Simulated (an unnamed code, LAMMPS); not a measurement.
# Liquid Cu54Zr46 (at. %) at 2000 K (147 atoms): cost and accuracy of settings, part 2 of 2

Aim: see how far forces, energy and pressure of liquid Cu54Zr46 (at. %) at 2000 K (147 atoms) move when the settings change, and what each change costs. A setting counts as converged where the r.m.s. difference of forces stays under 1 % of the r.m.s. force.

unnamed code; Kohn-Sham DFT, PBE, PAW (set soft_2), plane waves.

The cell: 80 Cu and 67 Zr. The network of bonds at the start is that of the classical potential that made the cell. Sampling is at Γ alone, for a cell whose shortest periodic width is 14 Å.

So far. Step 4 (RPW86 exchange with PBE correlation+rVV10): Forces differ from the reference by 76 meV/Å r.m.s., 6.1 % of their size; the pressure by +1.4 GPa.

## (5) Functional RPBE

This functional strengthens the gradient correction of exchange, which tends to weaken binding against PBE.

This step: Kohn-Sham DFT, RPBE, PAW (set soft_2), plane waves (unnamed code).

input.yaml reads:

```yaml
crystal:
  lattice:
    - [14.0654, 0.0, 0.0]
    - [0.0, 14.0654, 0.0]
    - [0.0, 0.0, 14.0654]
  atoms:
    [... the 147 atom lines of step 3 ...]
kpoints:
  mp_grid: { grid: [1, 1, 1] }
hamiltonian:
  xc: rpbe
scf:
  occupations: { method: cold, width: 0.15 }
output:
  forces: true
  stress: true
  populations: intrinsic
  dos:
    method: { smearing: { sigma: 0.15 } }
    de: 0.1
    projected: { site_lists: { Cu: [Cu], Zr: [Zr] } }
  eigenvalues: true
```

Launch:

```sh
$ dft run input.yaml --threads 8 --pin off --max-ram 15872MiB --backend cpu --events-out ev --progress --plain --runs-dir out
```

Numbers of over 12 decimals in the logs are rounded to 6 here.

Output:

```text
[...]
Crystal: 147 atoms, lattice volume = 2782.635 Å³
Basis set: ecut = 420 eV, 54435 PW (Γ), exchange–correlation on 192×192×192 points (8 copies of the dense FFT grid, shifted against one another)
Bands: 1395, of which v1, the nominal top of the filled ones, is band 1162 counted from 1 (1161 counted from 0)
Symmetry: 1 space group operations
[...]
k-points: 1
[...]
SCF iter   1: F=—  HF=-811149.214161 eV  |F-HF|=—  |Δ(HF+E_count)|=         —  Δρ=8.76e-3  dr2=7.28e0  ethr=1.77e-3  ⟨swp⟩=5.0  Hψ=4329  notcnv=0
[...]
SCF iter  12: F=—  HF=-811148.833447 eV  |F-HF|=—  |Δ(HF+E_count)|=   6.75e-9  S|Δr|=    0.00e0  Δρ=2.96e-6  dr2=1.98e-7  ethr=4.30e-12  ⟨swp⟩=8.0  Hψ=4948  notcnv=0
SCF iter  13: F=-811148.833447 eV  HF=-811148.833447 eV  |F-HF|=7.68e-9  |Δ(HF+E_count)|=   3.00e-8  S|Δr|=    0.00e0  Δρ=5.19e-7  dr2=1.93e-8  ethr=4.30e-12  ⟨swp⟩=2.0  Hψ=3770  notcnv=0
SCF 1 converged in 13 iterations: F = -811148.833447 eV  dr2 = 1.93e-8
[...]
SCF converged after 13 iterations
[...]
Free energy (F): -811148.833447 eV
[...]
Internal energy: -811148.793857 eV  (E = F + TS)
E sigma→0 (E₀):  -811148.820250 eV
Entropy (-TS):   -0.039590 eV (-0.269 meV/atom)
Fermi energy:    13.319813 eV
[...]
Σ components = -811148.833447   (vs F -811148.833447, Δ=0.00e0)
--- Forces (eV/Å), atoms counted from 1 ---
  atom   1  Cu    -2.60431633    -0.37471141     1.56748497
  atom   2  Cu     0.99746449     1.10070772    -0.52483238
  atom   3  Cu    -2.16776699    -0.03579161     1.59480952
  atom   4  Cu     1.17820607     2.45482708    -0.06456937
[...]
atom 147  Zr     0.19830397    -0.35641041    -0.60946832
  max |Σ_I F_I| component: 3.54e-5 eV/Å
--- Stress (GPa, compression-positive) ---
        5.643008       0.982477      -0.699958
        0.982477       1.972340      -0.694310
       -0.699958      -0.694310       3.459894
  P = ⅓ Tr σ = 3.6917 GPa (36.917 kbar)
--- Band table (eV) ---
[...]
--- intrinsic populations: 147 sites ---
  site symbol       q [e]
     0     Cu     18.8077
     1     Cu     18.7608
     2     Cu     18.8148
[...]
146     Zr     12.0796
  spilling = 0.000000 (of n_electrons = 2324.000000)
```

Elapsed: 1.7 min, on 8 threads of Intel Xeon at 2.60GHz (Ice Lake), shared host; peak memory 8 GiB.

Forces differ from the reference by 51 meV/Å r.m.s., 4.0 % of their size; the pressure by +2.7 GPa.

## (6) Cutoff 350 eV

The basis is cut, and this run measures the price in accuracy. It goes from 420 to 350 eV.

This step: Kohn-Sham DFT, PBE, PAW (set soft_2), plane waves (unnamed code).

input.yaml, the sections that differ from step 5:

```yaml
hamiltonian:
  xc: pbe
output:
  forces: true
  stress: true
  populations: true
  dos:
    method: { smearing: { sigma: 0.1 } }
    de: 0.1
    projected: { site_lists: { Cu: [Cu], Zr: [Zr] } }
  eigenvalues: true
basis:
  ecutwfc: "350 eV"
# crystal, kpoints, scf: as in step 5
```

Output:

```text
Warning: basis.ecutwfc = 350 eV is below the records' recommended 420 eV, and the density's cutoff is lower with it unless basis.ecutrho_ratio is high enough to keep the records' density cutoff: compare with a run at a higher cutoff
[...]
Crystal: 147 atoms, lattice volume = 2782.635 Å³
Basis set: ecut = 350 eV, 41395 PW (Γ), exchange–correlation on 180×180×180 points (8 copies of the dense FFT grid, shifted against one another)
Bands: 1395, of which v1, the nominal top of the filled ones, is band 1162 counted from 1 (1161 counted from 0)
Symmetry: 1 space group operations
[...]
k-points: 1
[...]
SCF iter   1: F=—  HF=-810274.281524 eV  |F-HF|=—  |Δ(HF+E_count)|=         —  Δρ=6.77e-3  dr2=6.88e0  ethr=1.77e-3  ⟨swp⟩=5.0  Hψ=4316  notcnv=0
[...]
SCF iter  11: F=—  HF=-810273.944403 eV  |F-HF|=—  |Δ(HF+E_count)|=   2.33e-7  S|Δr|=    0.00e0  Δρ=2.10e-6  dr2=2.49e-7  ethr=7.52e-11  ⟨swp⟩=2.0  Hψ=2304  notcnv=0
SCF iter  12: F=-810273.944403 eV  HF=-810273.944403 eV  |F-HF|=4.98e-8  |Δ(HF+E_count)|=   1.82e-8  S|Δr|=    0.00e0  Δρ=1.24e-6  dr2=5.43e-8  ethr=4.30e-12  ⟨swp⟩=8.0  Hψ=4625  notcnv=0
SCF 1 converged in 12 iterations: F = -810273.944403 eV  dr2 = 5.43e-8
[...]
SCF converged after 12 iterations
[...]
Free energy (F): -810273.944403 eV
[...]
Internal energy: -810273.901776 eV  (E = F + TS)
E sigma→0 (E₀):  -810273.930194 eV
Entropy (-TS):   -0.042627 eV (-0.290 meV/atom)
Fermi energy:    13.204169 eV
[...]
Σ components = -810273.944403   (vs F -810273.944403, Δ=0.00e0)
--- Forces (eV/Å), atoms counted from 1 ---
  atom   1  Cu    -2.48691728    -0.37371021     1.51187901
  atom   2  Cu     0.91813679     1.08408107    -0.46128727
  atom   3  Cu    -2.10373601    -0.02008310     1.49710194
  atom   4  Cu     1.09204131     2.36462471    -0.10227452
[...]
atom 147  Zr     0.17670916    -0.26107407    -0.59897246
  max |Σ_I F_I| component: 4.19e-5 eV/Å
--- Stress (GPa, compression-positive) ---
        2.888172       0.963060      -0.683542
        0.963060      -0.641890      -0.663343
       -0.683542      -0.663343       0.806561
  P = ⅓ Tr σ = 1.0176 GPa (10.176 kbar)
--- Band table (eV) ---
[...]
--- Löwdin populations: 147 sites ---
  site symbol       q [e]
     0     Cu     18.7301
     1     Cu     18.6920
     2     Cu     18.7423
[...]
146     Zr     11.8596
  spilling = 0.007814 (of n_electrons = 2324.000000)
```

Elapsed: 81 s, on 8 threads; peak memory 6.6 GiB.

The program notes that the cutoff lies under the one recommended for these potentials.

Forces differ from the reference by 4.0 meV/Å r.m.s., 0.32 % of their size, within a tolerance of 1 %; the energy by +9.0 meV/atom and the pressure by +0.04 GPa.

## (7) Cutoff 250 eV

A lower cutoff means fewer plane waves; the question is what that does to the forces. It goes from 420 to 250 eV.

Changes to input.yaml since step 6:

```diff
@@ -18,3 +18,3 @@
   dos:
-    method: { smearing: { sigma: 0.1 } }
+    method: { smearing: { sigma: 0.08 } }
     de: 0.1
@@ -23,2 +23,2 @@
 basis:
-  ecutwfc: "350 eV"
+  ecutwfc: "250 eV"
```

Output:

```text
[...]
Crystal: 147 atoms, lattice volume = 2782.635 Å³
Basis set: ecut = 250 eV, 24885 PW (Γ), exchange–correlation on 150×150×150 points (8 copies of the dense FFT grid, shifted against one another)
Bands: 1395, of which v1, the nominal top of the filled ones, is band 1162 counted from 1 (1161 counted from 0)
Symmetry: 1 space group operations
[...]
k-points: 1
[...]
SCF iter   1: F=—  HF=-810081.973543 eV  |F-HF|=—  |Δ(HF+E_count)|=         —  Δρ=3.28e-2  dr2=1.96e1  ethr=1.77e-3  ⟨swp⟩=4.0  Hψ=4195  notcnv=0
[...]
SCF iter  13: F=-810060.399277 eV  HF=-810060.399277 eV  |F-HF|=2.54e-8  |Δ(HF+E_count)|=   1.30e-8  S|Δr|=    0.00e0  Δρ=9.46e-7  dr2=3.14e-8  ethr=4.30e-12  ⟨swp⟩=2.0  Hψ=2568  notcnv=0
SCF 1 converged in 13 iterations: F = -810060.399277 eV  dr2 = 3.14e-8
[...]
SCF converged after 13 iterations
[...]
Free energy (F): -810060.399277 eV
[...]
Internal energy: -810060.334197 eV  (E = F + TS)
E sigma→0 (E₀):  -810060.377584 eV
Entropy (-TS):   -0.065080 eV (-0.443 meV/atom)
Fermi energy:    13.104485 eV
[...]
--- Forces (eV/Å), atoms counted from 1 ---
  atom   1  Cu    -2.27418693    -0.30586697     1.54674998
  atom   2  Cu     0.80799399     1.08882496    -0.78516098
  atom   3  Cu    -1.91357763     0.03815550     1.48253498
  atom   4  Cu     0.91941764     2.18242526    -0.00483556
  atom   5  Cu    -0.05963756     0.77697789    -2.45357825
  atom   6  Cu    -3.13798978    -0.19504312     0.64641197
  atom   7  Cu     6.40476009     0.59091157    -2.98444557
  atom   8  Cu    -0.97646192    -1.70473788     2.21769215
  atom   9  Cu    -0.37233643    -0.19829037    -0.23677252
  atom  10  Cu    -0.71214227     0.36081982     0.63658969
  atom  11  Cu     0.48890889     2.13838297    -0.19808872
  atom  12  Cu     0.07764398    -0.40562113     0.87408414
  atom  13  Cu    -0.85040015    -0.62095916     1.11171600
  atom  14  Cu     0.29756188    -0.33399861     2.88858610
[...]
atom 146  Zr     0.47200183     1.59728389     1.48353364
  atom 147  Zr     0.26152450    -0.37612631    -0.55459999
  max |Σ_I F_I| component: 4.13e-5 eV/Å
--- Stress (GPa, compression-positive) ---
        4.538783       0.829329      -0.705401
        0.829329       1.024204      -0.797332
       -0.705401      -0.797332       2.313357
  P = ⅓ Tr σ = 2.6254 GPa (26.254 kbar)
--- Band table (eV) ---
[...]
--- Löwdin populations: 147 sites ---
  site symbol       q [e]
     0     Cu     18.7434
     1     Cu     18.7106
     2     Cu     18.7556
[...]
146     Zr     11.8546
  spilling = 0.007444 (of n_electrons = 2324.000000)
```

The job ended after 61 s (8 threads; peak memory 4.4 GiB; 7.1 min of CPU time).

Forces differ from the reference by 122 meV/Å r.m.s., 9.7 % of their size, far over a tolerance of 1 %; the energy by +1462 meV/atom and the pressure by +1.6 GPa. The setting is coarser than the default on purpose.

## (8) All settings compared

Differences are against the plane-wave reference (Kohn-Sham DFT, PBE, PAW (set soft_2), plane waves), whose r.m.s. force component is 1.26 eV/Å. Energies are set beside the reference only for runs with its functional, potentials and electron count. The program adds a Pulay correction for the finite basis to its stress, so pressure follows the cutoff otherwise than in a code without one. Times are for 8 threads of Intel Xeon at 2.60GHz (Ice Lake), shared host. The reference's time includes ELF and grids, which some other runs skip.

```csv
run,"Δ force, r.m.s. (meV/Å)",share of r.m.s. force (%),Δ energy (meV/atom),Δ pressure (GPa),cycles,time,host memory (GiB)
reference,-,-,-,-,13,1.8 min,8.0
rPW86 exchange with PBE correlation+rVV10,76.2,6.06,-,1.43,13,1.9 min,8.8
functional RPBE,50.6,4.03,-,2.71,13,1.7 min,8.0
cutoff 350 eV,3.96,0.315,8.99,0.04,12,81 s,6.6
cutoff 250 eV,122,9.72,1462,1.65,13,61 s,4.4
```

## (9) What the reference run shows

With the settings judged, the reference run is read for its physics.

Length of the force by element:

```csv
element,coordination,atoms,mean length of the force (eV/Å),spread,least,most
Cu,all,80,1.95,1.23,0.471,7.10
Zr,all,67,1.75,1.00,0.241,4.29
```

Intrinsic-atomic-orbital charges by element:

```csv
element,coordination,atoms,mean charge (e),spread,least,most
Cu,all,80,0.248,0.0592,0.138,0.430
Zr,all,67,-0.296,0.119,-0.583,-0.0292
```

Density of states as counts of states in windows of 1 eV (from the Fermi level), total and the larger projections:

```csv
from (eV),to (eV),total,Cu d,Zr d,Cu s,Zr s
-14,-8,0.0,0.0,0.0,0.0,0.0
-8,-7,2.0,0.0,0.0,1.2,0.7
-7,-6,14.6,1.0,0.7,8.9,3.7
-6,-5,32.8,7.7,3.3,14.5,6.6
-5,-4,183.6,136.4,20.1,16.4,9.1
-4,-3,404.4,349.2,30.3,11.8,10.2
-3,-2,282.2,236.5,23.2,10.8,8.9
-2,-1,99.0,27.1,47.9,8.5,10.7
-1,0,137.0,15.3,96.3,6.6,8.2
0,1,132.9,10.0,99.5,5.2,6.0
1,2,115.1,6.0,88.5,4.4,5.0
2,3,122.7,4.3,95.3,5.4,5.7
```

Between -26 and -14 eV lie 5 more states.

The stored curve holds about 1161 of the 2324 electrons; the rest, give or take the few that broadening carries across the Fermi level, lie in deeper levels below its range.

The levels nearest the highest filled one (over half full), pooled over k-points and spins:

```csv
level less the highest filled one (eV),occupation
-0.074,1.72
-0.0517,1.52
-0.0406,1.42
-0.0263,1.27
-0.0165,1.18
0,1.01
0.0055,0.957
0.0331,0.703
0.0402,0.644
0.0602,0.491
0.0715,0.415
0.0783,0.373
```

Valence density in the ac plane at fractional y = 0.117, with atoms of Cu and Zr within 0.2 Å of it. It is the smooth field of the valence electrons, not physical close to the nuclei.

Ten steps, logarithmic in the rise over the least value, from '0' (0 e/Å³) to '9' (36 e/Å³), each cell a mean:
```
1233211000001233210000000147852000011110
0001000000000111000001110012210000133211
0000000000012221000011110000000001123211
0000111000025752100001100000123321111111
1111221000024542000010000000245542100111
6311111000001110000110000000234431000146
9510000110000000000000000000011110000269
5210000111000000000000000000133210000135
1110000011110000000000000001489730000011
2321000011110000000000122111478621000001
3442100000000000000002455421122210000001
2321000000000000000002455421112332100001
0000000000000000000001233210124554200000
0011000000000011100000000000024554200000
1356310000000234320000000000001221000000
1578521000001244421000000000000000000000
1233222210000122210000011100000000000111
0001244542000000000012442111133320000100
0000245542000000000125996211355541000000
1000123321000000000014775111345431001343
3100000000000000000001111000112110014897
2100000000000000000000000000000000013786
1122210000000111100000000012210000000111
1344310000001233210000000147852000000000
```
Columns run along a (14.1 Å), rows up along c (14.1 Å). Atoms in or near the plane, at fractional coordinates: Cu at (0.99, 0.73), Cu at (0.57, 0.21), Cu at (0.95, 0.13), Cu at (0.75, 0.62), Zr at (0.76, 0.21), Zr at (0.59, 0.53), Zr at (0.80, 0.46), Zr at (0.17, 0.23).

Electrostatic potential energy in the ac plane at fractional y = 0.117, with atoms of Cu and Zr within 0.2 Å of it. With pseudopotentials it is smooth inside the atoms' cores, unlike the true potential.

Ten even steps from '0' (-43 eV) to '9' (17 eV), each cell a mean:
```
8644678999998655689999999841137999877889
9988899999999888899988888987789998754578
9999999999997678999987788999998888765678
9999889999973137999988889999753468888888
8998778999974347999888999998510027899988
3689988999999899998888999998631147999852
0389998889999999999999999999887789999620
4799998888999999999999999999865689999864
8889999988889999999999999998400169999998
6557899998889999999998766788511279999998
3125899999999999999986200168877789999987
6557899999999999999986100168886445799998
8889999999999999999998644689861000589999
9988999999999877789999999999873002689999
8633589999998631368999999999997667899999
8310379999998510158999999999999999999999
9765676678999865679999999999998999999999
9998620026899998899997556898743478999999
9998610016899999999972002787300027999999
8999853358999999999984114898410047998656
6999998899999999999999889999876689984001
7899999999999999999999999999999999995213
8765789999999877899999999987789999999888
8521478999998634689999999841037999999999
```
Columns run along a (14.1 Å; values clipped at the 3rd and 97th percentile), rows up along c (14.1 Å). Atoms in or near the plane, at fractional coordinates: Cu at (0.99, 0.73), Cu at (0.57, 0.21), Cu at (0.95, 0.13), Cu at (0.75, 0.62), Zr at (0.76, 0.21), Zr at (0.59, 0.53), Zr at (0.80, 0.46), Zr at (0.17, 0.23).

Mean intrinsic-atomic-orbital charges: Cu +0.25, Zr -0.30 e. Among metals such projection charges depend strongly on the orbitals used and are no measure of ionicity. Within 0.4 eV of the Fermi level the largest share is Zr d (80 % of the projected weight).

## (10) Local order

These statistics describe the geometry on which the runs were made.

Density 6.68 g/cm³, 18.93 Å³ an atom.

Pair distribution functions g(r), in bins of 0.1 Å:

```csv
r (Å),total,Cu-Cu,Cu-Zr,Zr-Zr
1.85,0.00,0.00,0.00,0.00
1.95,0.06,0.19,0.00,0.00
2.05,0.10,0.32,0.00,0.00
2.15,0.40,1.35,0.00,0.00
2.25,0.72,1.08,0.80,0.00
2.35,0.74,1.38,0.67,0.00
2.45,1.06,1.50,1.23,0.00
2.55,1.76,1.71,2.41,0.30
2.65,1.81,2.28,2.06,0.57
2.75,2.03,1.72,2.85,0.52
2.85,1.72,1.37,2.45,0.49
2.95,1.86,1.03,2.42,1.69
3.05,1.52,0.67,1.82,2.01
3.15,1.37,0.77,1.59,1.69
3.25,1.04,0.52,1.21,1.39
3.35,1.06,0.49,0.96,2.10
3.45,1.17,0.69,1.11,1.99
3.55,0.76,0.60,0.66,1.24
3.65,0.75,0.78,0.62,1.04
3.75,0.73,0.39,0.58,1.54
3.85,0.63,0.84,0.36,0.99
3.95,0.66,0.66,0.45,1.15
4.05,1.01,1.10,0.88,1.20
4.15,0.80,1.41,0.55,0.51
4.25,0.80,1.07,0.64,0.77
4.35,0.89,1.13,0.83,0.68
4.45,0.87,1.12,0.81,0.64
4.55,0.74,1.07,0.66,0.48
4.65,0.94,1.06,0.90,0.86
4.75,1.04,1.13,1.01,1.01
4.85,0.99,1.09,1.00,0.84
4.95,1.13,1.19,1.20,0.89
5.05,1.27,1.30,1.38,0.97
5.15,1.11,1.22,1.10,0.97
5.25,1.11,0.93,1.19,1.18
5.35,1.12,1.11,0.98,1.45
5.45,1.08,1.02,1.18,0.90
5.55,1.08,1.08,1.14,0.93
5.65,0.98,1.11,0.98,0.80
5.75,1.01,0.86,1.06,1.07
5.85,1.14,1.15,1.07,1.30
5.95,0.97,0.72,1.17,0.86
6.05,0.95,0.78,0.96,1.19
6.15,1.06,1.14,0.98,1.12
```

A closer look about Cu63, picked at random: 9 atoms, nearest first, numbered in the order of the input, with positions taken from that point.

```csv
atom,x,y,z,distance (Å),intrinsic-atomic-orbital charge (e),Fx,Fy,Fz (eV/Å)
Cu63,0.00,0.00,0.00,0.00,0.34,-0.37,-0.31,0.82
Zr103,-0.79,1.67,-1.69,2.50,-0.33,0.43,-3.26,0.55
Zr96,2.23,-0.71,-0.91,2.51,-0.37,2.36,2.03,0.08
Zr87,-2.37,0.54,1.08,2.66,-0.05,-0.70,0.44,-0.44
Zr81,0.51,-2.59,0.52,2.69,-0.34,0.61,0.62,0.94
Zr122,0.54,0.70,2.69,2.83,-0.18,-0.44,0.57,-0.17
Cu33,2.19,1.86,-0.15,2.88,0.22,0.51,-0.23,-0.45
Cu80,-1.82,-2.38,-0.36,3.02,0.32,-0.86,-0.21,-0.87
Zr83,-0.09,-1.84,-2.50,3.11,-0.18,1.01,1.25,0.46
```

## (11) Summary of results

| Item | Value |
| --- | --- |
| free energy per atom | -5512.0766 eV/atom |
| pressure | 0.9776 GPa |
| r.m.s. force component | 1.257 eV/Å |
| wall time of the 5 DFT runs | 7.8 min |

In words: No finished run tests a higher cutoff or a denser k-mesh on its own, so convergence there is open, and in a cell without a clear gap sampling can be the largest error. Of the numerical variants, cutoff 350 eV (0.32 %) stays within 1 % of the reference; cutoff 250 eV (9.7 %) lies over 1 %. Among the changes of functional, dispersion, potentials or spin set against this reference, rPW86 exchange with PBE correlation+rVV10 moves the forces most, by 76 meV/Å r.m.s. (6.1 %).

24 levels are partly filled, by over 2 % (at Γ alone), as in a metal.

Caveats: The force components of 1.3 eV/Å r.m.s. hold both thermal displacement and the mismatch between the potential that made the cell and DFT. The stress is far from hydrostatic: its diagonal is 2.8, -0.7, 0.8 GPa, compression counted positive. The pressure of a single frame lacks the kinetic term.

[Logs are printed without paths, hosts, clocks, repeated set-up lines and the standing remarks that a program may print on its own settings, such as how far it seeks lower states.]

[Hosts, paths, dates, database ids (printed as entryN), source tags and the programs' standing remarks are cut or masked in the printed files.]
